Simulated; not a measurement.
# Barriers and T(E) in SiC/GaN/TiC, part 3 of 5

Is SiC/GaN/TiC a contact for electrons or for holes? The semiconductor is SiC zinc blende(111), undoped, with its far face capped by hydrogen, and the metal is TiC rock salt(111), with GaN zinc blende(111) between them (whole bilayers). After relaxation the nearest pair at the metal is Ti–Ga at 3.01 Å, at a slant. The common net has a side of 3.097 Å, which strains the semiconductor by +0.0 %, the layer between by -3.7 % and the metal by +1.1 %, against typed lattice constants near PBE's. The first steps treat the bulk crystals alone.

PBE DFT, plane waves, PAW files (the session's first sound run).

So far. Step 4 (Relaxing the interfaces): The largest force component on a free atom ends at 0.025 eV/Å. At one or more of this run's solves the program warned of density in the dipole ramp over its bound, where dipole, forces and levels can be off.

### 5. T(E) from the semiconductor into the metal, atomic planes in the barrier 4, gap between the electrodes 7.73 Å

This step: PBE DFT, plane waves, PAW files; ballistic transmission by layer matching between semi-infinite leads.

System of this step: SiC/GaN/TiC. The cell holds 33 atoms: 14 C, 7 Si, 2 N, 2 Ga, 7 Ti and 1 H. Cell: a = 3.097 Å, b = 3.097 Å, c = 54.625 Å, α = 90.0°, β = 90.0°, γ = 120.0°. Regions: left electrode, 14 atoms (7 C and 7 Si); barrier, 4 atoms (2 N and 2 Ga); right electrode, 14 atoms (7 Ti and 7 C). Vacuum lies along c.

The semiconductor is one lead and the metal the other. The lead's open channels mark its band edges against the Fermi level.

Input file input.yaml:

```yaml
crystal:
  lattice:
    - [3.097, 0.0, 0.0]
    - [-1.5485, 2.6820806755, 0.0]
    - [0.0, 0.0, 54.6245527421]
  atoms:
    - { symbol: C, position: [0.66666667, 0.33333333, 0.148284967] }
    - { symbol: Si, position: [0.0, 0.0, 0.1598568573] }
    - { symbol: C, position: [0.0, 0.0, 0.1945768322] }
    - { symbol: Si, position: [0.33333333, 0.66666667, 0.2061487225] }
    - { symbol: C, position: [0.33333333, 0.66666667, 0.2408686973] }
    - { symbol: Si, position: [0.66666667, 0.33333333, 0.2524405877] }
    - { symbol: C, position: [0.66666667, 0.33333333, 0.2871605625] }
    - { symbol: Si, position: [0.0, 0.0, 0.2987324529] }
    - { symbol: C, position: [0.0, 0.0, 0.3334524277] }
    - { symbol: Si, position: [0.33333333, 0.66666667, 0.345024318] }
    - { symbol: C, position: [0.33333333, 0.66666667, 0.3797442929] }
    - { symbol: Si, position: [0.66666667, 0.33333333, 0.3913161832] }
    - { symbol: C, position: [0.66666667, 0.33333333, 0.4262440454] }
    - { symbol: Si, position: [0.0, 0.0, 0.4372879881] }
    - { symbol: "N", position: [0.0, 0.0, 0.4698862842] }
    - { symbol: Ga, position: [0.33333333, 0.66666667, 0.4843344925] }
    - { symbol: "N", position: [0.33333333, 0.66666667, 0.5190287257] }
    - { symbol: Ga, position: [0.66666667, 0.33333333, 0.5345246678] }
    - { symbol: Ti, position: [0.0, 0.0, 0.5788756482] }
    - { symbol: C, position: [0.33333333, 0.66666667, 0.5980641775] }
    - { symbol: Ti, position: [0.66666667, 0.33333333, 0.6215340628] }
    - { symbol: C, position: [0.0, 0.0, 0.6442902841] }
    - { symbol: Ti, position: [0.33333333, 0.66666667, 0.6670465055] }
    - { symbol: C, position: [0.66666667, 0.33333333, 0.6898027268] }
    - { symbol: Ti, position: [0.0, 0.0, 0.7125589482] }
    - { symbol: C, position: [0.33333333, 0.66666667, 0.7353151695] }
    - { symbol: Ti, position: [0.66666667, 0.33333333, 0.7580713909] }
    - { symbol: C, position: [0.0, 0.0, 0.7808276123] }
    - { symbol: Ti, position: [0.33333333, 0.66666667, 0.8035838336] }
    - { symbol: C, position: [0.66666667, 0.33333333, 0.826340055] }
    - { symbol: Ti, position: [0.0, 0.0, 0.8490962763] }
    - { symbol: C, position: [0.33333333, 0.66666667, 0.8718524977] }
    - { symbol: H, position: [0.66666667, 0.33333333, 0.1281475023] }
kpoints:
  mp_grid: { grid: [12, 12, 1] }
scf:
  occupations: { method: fermi_dirac, width: 0.1 }
  max_iter: 150
hamiltonian:
  xc: pbe
efield:
  axis: 3
  dipole_correction: true
output:
  transmission:
    kmesh: [18, 18]
    e_range: [-2.5, 2.5]
    de: 0.05
    leads: [[5, 7], [25, 27]]
  dos: { projected: true, e_range: [-6, 5], de: 0.05 }
  write_potential: true
  write_density: true
  volumetric_format: npy
  elf: true
```

Started as:

```sh
dft run input.yaml --threads 4 --pin off --max-ram 16384MiB --backend cpu --events-out ev --progress --plain --runs-dir out
```

Numbers of over 12 decimals in the logs are rounded to 6 here.

Output:

```text
[...]
Crystal: 33 atoms, lattice volume = 453.734 Å³
Basis set: ecut = 420 eV, 8823 PW (Γ)
Bands: 136, of which v1, the nominal top of the filled ones, is band 103 counted from 1 (102 counted from 0)
Symmetry: 6 space group operations
[...]
k-points: 19 of 144 (time reversal used)
[...]
SCF iter   1: F=—  HF=-33823.307734 eV  |F-HF|=—  |Δ(HF+E_count)|=         —  Δρ=9.79e-3  dr2=2.66e1  ethr=1.77e-3  p=-0.139 e·Å  D=-5.53e-2 V/Å  ΔV_dip=3.02 eV  dr2_dipole=1.44e1  V_vac-E_F(+/−)=6.60/3.58 eV  ⟨swp⟩=9.2  Hψ=13186  notcnv=0  defer=73
[...]
SCF iter  15: F=-33823.037438 eV  HF=-33823.037439 eV  |F-HF|=3.16e-8  |Δ(HF+E_count)|=   1.19e-9  Δρ=1.83e-6  dr2=3.90e-8  ethr=4.88e-11  p=-0.181 e·Å  D=-7.22e-2 V/Å  ΔV_dip=3.94 eV  dr2_dipole=3.94e-9  V_vac-E_F(+/−)=6.70/2.76 eV  ⟨swp⟩=18.2  Hψ=11011  notcnv=0
[...]
SCF 1 converged in 15 iterations: F = -33823.037438 eV  dr2 = 3.90e-8
[...]
transmission: 161 of 1591 steps passed
transmission: 321 of 1591 steps passed
[...]
transmission: 1591 of 1591 steps passed
WARN: The output density's exchange-correlation potential varies sharply where the density is thin. Do not read a vacuum level from v_tot or v_xc, or from such a field of the output density. On a cell that repeats whose density bears no net charge and no dipole along the vacuum's axis use v_es (v_loc + v_h of the components); under efield.dipole_correction with no amplitude use v_es + v_field, which holds any externa [...]
SCF converged after 15 iterations
Free energy (F): -33823.037438 eV
[...]
Internal energy: -33822.832155 eV  (E = F + TS)
E sigma→0 (E₀):  -33822.934797 eV
Entropy (-TS):   -0.205284 eV (-6.221 meV/atom)
Fermi energy:    8.131887 eV
Dipole field:    D = -0.072123 V/Å  (p = -0.180849 e·Å, saw-weighted, corrected)
Work function:   Φ+ = 6.6978 eV   Φ− = 2.7585 eV
[...]
--- Band table (eV; the first three rows and the last of 19) ---
  k-point 0: bands = [... 99 lower, 8.1001, 8.6517, 8.6747, 8.6747, 9.0642, 9.0642, 9.3460, 9.3460, ... 29 higher]
  k-point 1: bands = [... 99 lower, 7.9447, 8.1241, 8.5672, 8.6109, 8.8299, 8.8383, 9.0279, 9.3066, ... 29 higher]
  k-point 2: bands = [... 99 lower, 7.5166, 7.5915, 8.1037, 8.3536, 8.5484, 8.8100, 9.0687, 9.0901, ... 29 higher]
  k-point 18: bands = [... 99 lower, 6.1293, 6.7282, 7.4014, 7.9178, 8.3673, 9.3447, 9.8817, 10.2933, ... 29 higher]
--- Transmission ---
  basis      : 73 plane waves across, 43 finite elements along
  points     : 37, standing for a mesh of 18 x 18
  energies   : 101 from -2.500000 to 2.500000 eV about the Fermi level, 0.050000 eV apart; the leads are filled to 0.000000 eV, and channels, transmission and decay are at 0.000000 eV
  crystal 0  : C1Si1, at the sites [5, 7], period 2.5287 Å, over 15.17 Å; its Hamiltonian steps by up to 90.3 meV: too much for a lead, lay more layers or, if its atoms are ordered, name the step of that order
    offset         : up to 0.0000 Å between an atom of the period and one for which it stands
    channels       : 2.777778e-2 a spin
    conductance    : none, the energies end too early or step too widely for 300 K: set another output.transmission.e_range or a lower de, or, where they end at an eighth of basis.ecutwfc, a higher one
    slowest decay  : 0.0804 /Å at (0.4444, 0.0556)
  crystal 1  : Ti1C1, at the sites [25, 27], period 2.4861 Å, over 14.92 Å; its Hamiltonian steps by up to 42.4 meV: too much for a lead, lay more layers or, if its atoms are ordered, name the step of that order
[...]
channels       : 4.351852e-1 a spin
[...]
slowest decay  : 0.0689 /Å at (0.5000, 0.0000)
  junction   : crystal 0 to crystal 1, 16.95 to 38.83 Å
    transmission   : 1.645151e-3 a spin
[...]
```

Run time: 2.4 min. Hardware: 4 threads of Arm Neoverse V2, shared host; peak memory 2.4 GiB; 9.4 min of CPU time.

Reading the cycles: dr2 is the Hartree energy of the density residual (eV), the measure of convergence; HF is the Harris–Foulkes estimate of the energy, which meets the free energy F at convergence.

Numbers from this step:

```yaml
free_energy: -33823.0374 eV
fermi_energy: 8.132 eV
level_to_which_the_leads_are_filled: 0 eV from the Fermi level
transmission_at_the_fermi_level_a_spin_zone_mean: 0.001645
channels_of_the_lower_lead: 0.02778
channels_of_the_upper_lead: 0.4352
potential_step_in_the_lower_lead: 90.3 meV
potential_step_in_the_upper_lead: 42.4 meV
```

One spin. Table of transmission, zone mean by energy, zero at the Fermi level:

```tsv
energy (eV)	transmission, zone mean
-2.50	0.0260
-2.35	0.0241
-2.25	0.0543
-2.10	0.0283
-1.95	0.0247
-1.80	0.0539
-1.70	0.0210
-1.55	0.00526
-1.40	0
-1.30	0
-1.15	0
-1.00	0
-0.90	0
-0.75	0
-0.60	0
-0.45	0
-0.35	0
-0.20	0
-0.05	0
0.00	0.00165
0.05	0.00188
0.20	0.00651
0.35	0.0296
0.45	0.0436
0.60	0.108
0.70	0.143
0.75	0.130
0.90	0.0762
1.00	0.0573
1.15	0.0317
1.30	0.0221
1.40	0.0178
1.55	0.0151
1.70	0.0190
1.80	0.0249
1.95	0.0464
2.00	0.0546
2.10	0.0601
2.25	0.0960
2.30	0.114
2.35	0.104
2.50	0.0899
```

One spin. Open channels, zone mean against energy, zero at the Fermi level:

```tsv
energy (eV)	lower lead	upper lead
-2.400	0.861	2.10
-2.200	0.620	2.06
-2.000	0.435	1.90
-1.800	0.287	1.73
-1.600	0.120	1.53
-1.400	0	1.31
-1.200	0	1.17
-1.000	0	0.981
-0.800	0	0.889
-0.600	0	0.685
-0.400	0	0.537
-0.200	0	0.333
0.000	0.0278	0.435
0.200	0.0648	0.444
0.400	0.120	0.574
0.600	0.176	0.648
0.800	0.213	0.861
1.000	0.306	0.910
1.200	0.343	1.11
1.400	0.361	1.15
1.600	0.472	1.15
1.800	0.528	1.34
2.000	0.602	1.38
2.200	0.639	1.64
2.400	0.843	1.65
```

Transmission over k1 and k2. At 0.0000 eV from the Fermi level.

Ten even steps from '0' (0.0000) to '9' (0.0888):
```
090000000900000000
000000000000000000
000000000000000000
000000000000000000
000000000000000000
000000000000000000
000000000000000000
000000000000000000
090000000000000009
000000000000000000
000000000000000000
000000000000000000
000000000000000000
000000000000000000
000000000000000000
000000000000000000
000000000900000009
000000000000000000
```
Columns: k1 (b1) from -0.5 to 0.444; rows upwards: k2 (b2) from -0.5 to 0.444.

Projected DOS an atom over height of the atomic layer and energy from the Fermi level. Layers: H C Si C Si C Si C Si C Si C Si C Si N Ga N Ga Ti C Ti C Ti C Ti C Ti C Ti C Ti C; projections on atoms miss part of the total, and the computed bands can run out at the top of the range; a column is the mean of 3 neighbouring layers, the last of those left over.

Ten even steps from '_' (0.00 states/eV) to '@' (2.04 states/eV), each cell a mean:
```
____________..________
..........__::........
........::..--%%##@@%%
....::......::**--++--
________....::@@==%%==
____________--==--==::
____________::--..--..
____________......::..
____________==........
____________....__..==
____________....____::
________________....--
__________..--::::::::
__________....----::--
........__....++**++==
..--::::..::++++++++==
..--..--..::--::--::::
..--::--::--::::::::..
..--::::::--::::::::..
..::::::::::........__
..::..::::..__________
..........::__________
```
Columns: height of the atomic layer (Å) from 7.94 to 46.4 (not evenly spaced); rows upwards: energy from the Fermi level (eV) from -6 to 5.

Electrostatic potential energy in the ca plane at fractional y = 0.333, with atoms of C and Si and Ga and Ti and H within 0.2 Å of it. With pseudopotentials it is smooth inside the atoms' cores, unlike the true potential.

Ten even steps from '0' (-32 eV) to '9' (10 eV), each cell a mean:
```
98778899999889999755689998899864357999888877
74005999999999998444469999999730015899998201
72003999999999997444459999999720004899997100
85116999999999998544469999999841015899998302
99878899999889999765689998899875458999888888
99877789987778999999999976788998899998767999
99876689987678999999999875678999999887657899
99887789988778999988999987788998889998778999
```
Columns run along c (16.0 Å, from fractional 0.41 to 0.70 of the cell; values clipped at the 3rd and 97th percentile), rows up along a (3.1 Å). Atoms in or near the plane, at fractional coordinates: C at (0.43, 0.67), Ga at (0.53, 0.67), Ti at (0.62, 0.67), C at (0.69, 0.67).

Valence density in the ca plane at fractional y = 0.333, with atoms of C and Si and Ga and Ti and H within 0.2 Å of it. It is the smooth field of the valence electrons, not physical close to the nuclei.

Values in e/Å³, 5 rows by 16 columns, each cell a mean:
```
0.0 0.0 0.0 0.0 0.0 0.0 0.3 0.9 0.7 0.1 0.2 0.1 0.3 0.4 0.5 1.0
0.0 0.0 0.0 0.0 0.0 0.0 0.9 1.7 0.9 0.1 0.1 0.1 0.2 0.2 0.9 1.7
0.0 0.0 0.0 0.0 0.0 0.0 0.3 0.9 0.7 0.1 0.2 0.1 0.3 0.4 0.5 1.1
0.0 0.0 0.0 0.0 0.0 0.0 0.0 0.2 0.3 0.3 0.6 0.3 0.3 0.4 0.2 0.4
0.0 0.0 0.0 0.0 0.0 0.0 0.0 0.2 0.3 0.3 0.6 0.3 0.3 0.4 0.1 0.3
```
Columns run along c (16.0 Å, from fractional 0.01 to 0.30 of the cell), rows up along a (3.1 Å). Atoms in or near the plane, at fractional coordinates: C at (0.15, 0.67), Si at (0.25, 0.67), C at (0.29, 0.67), H at (0.13, 0.67).

ELF in the ca plane at fractional y = 0.333, with atoms of C and Si and Ga and Ti and H within 0.2 Å of it. It is the smooth field of the valence electrons, not physical close to the nuclei.

Ten even steps from '0' (0.02) to '9' (0.78), each cell a mean:
```
72123321112332234752113532453245312599973124
72000100001220014895223214757312225996797322
72000000001210103797433215406401226971498421
72000110001220014885223314767312224897896223
62134321113432234741113542342255311489962125
42467532235775223310124785213687311135411126
33578632236886312101224797425898422112101236
52367532135774223411124785112687311146521126
```
Columns run along c (16.0 Å, from fractional 0.44 to 0.73 of the cell), rows up along a (3.1 Å). Atoms in or near the plane, at fractional coordinates: Ga at (0.53, 0.67), Ti at (0.62, 0.67), C at (0.69, 0.67).

The semiconductor's channels close between -1.55 and -0.10 eV. In the worse lead the potential repeats within 90 meV, which the program flags as too much for a lead, so a field runs through the lead, as a polar stacking gives, or the lead is short. At one or more of this run's solves the program warned of density in the dipole ramp over its bound, where dipole, forces and levels can be off.

[end of part 3 of 5]

[Logs are printed without paths, hosts, clocks, repeated set-up lines and the standing remarks that a program may print on its own settings, such as how far it seeks lower states.]

[Hosts, paths, dates, database ids (printed as entryN), source tags and the programs' standing remarks are cut or masked in the printed files.]
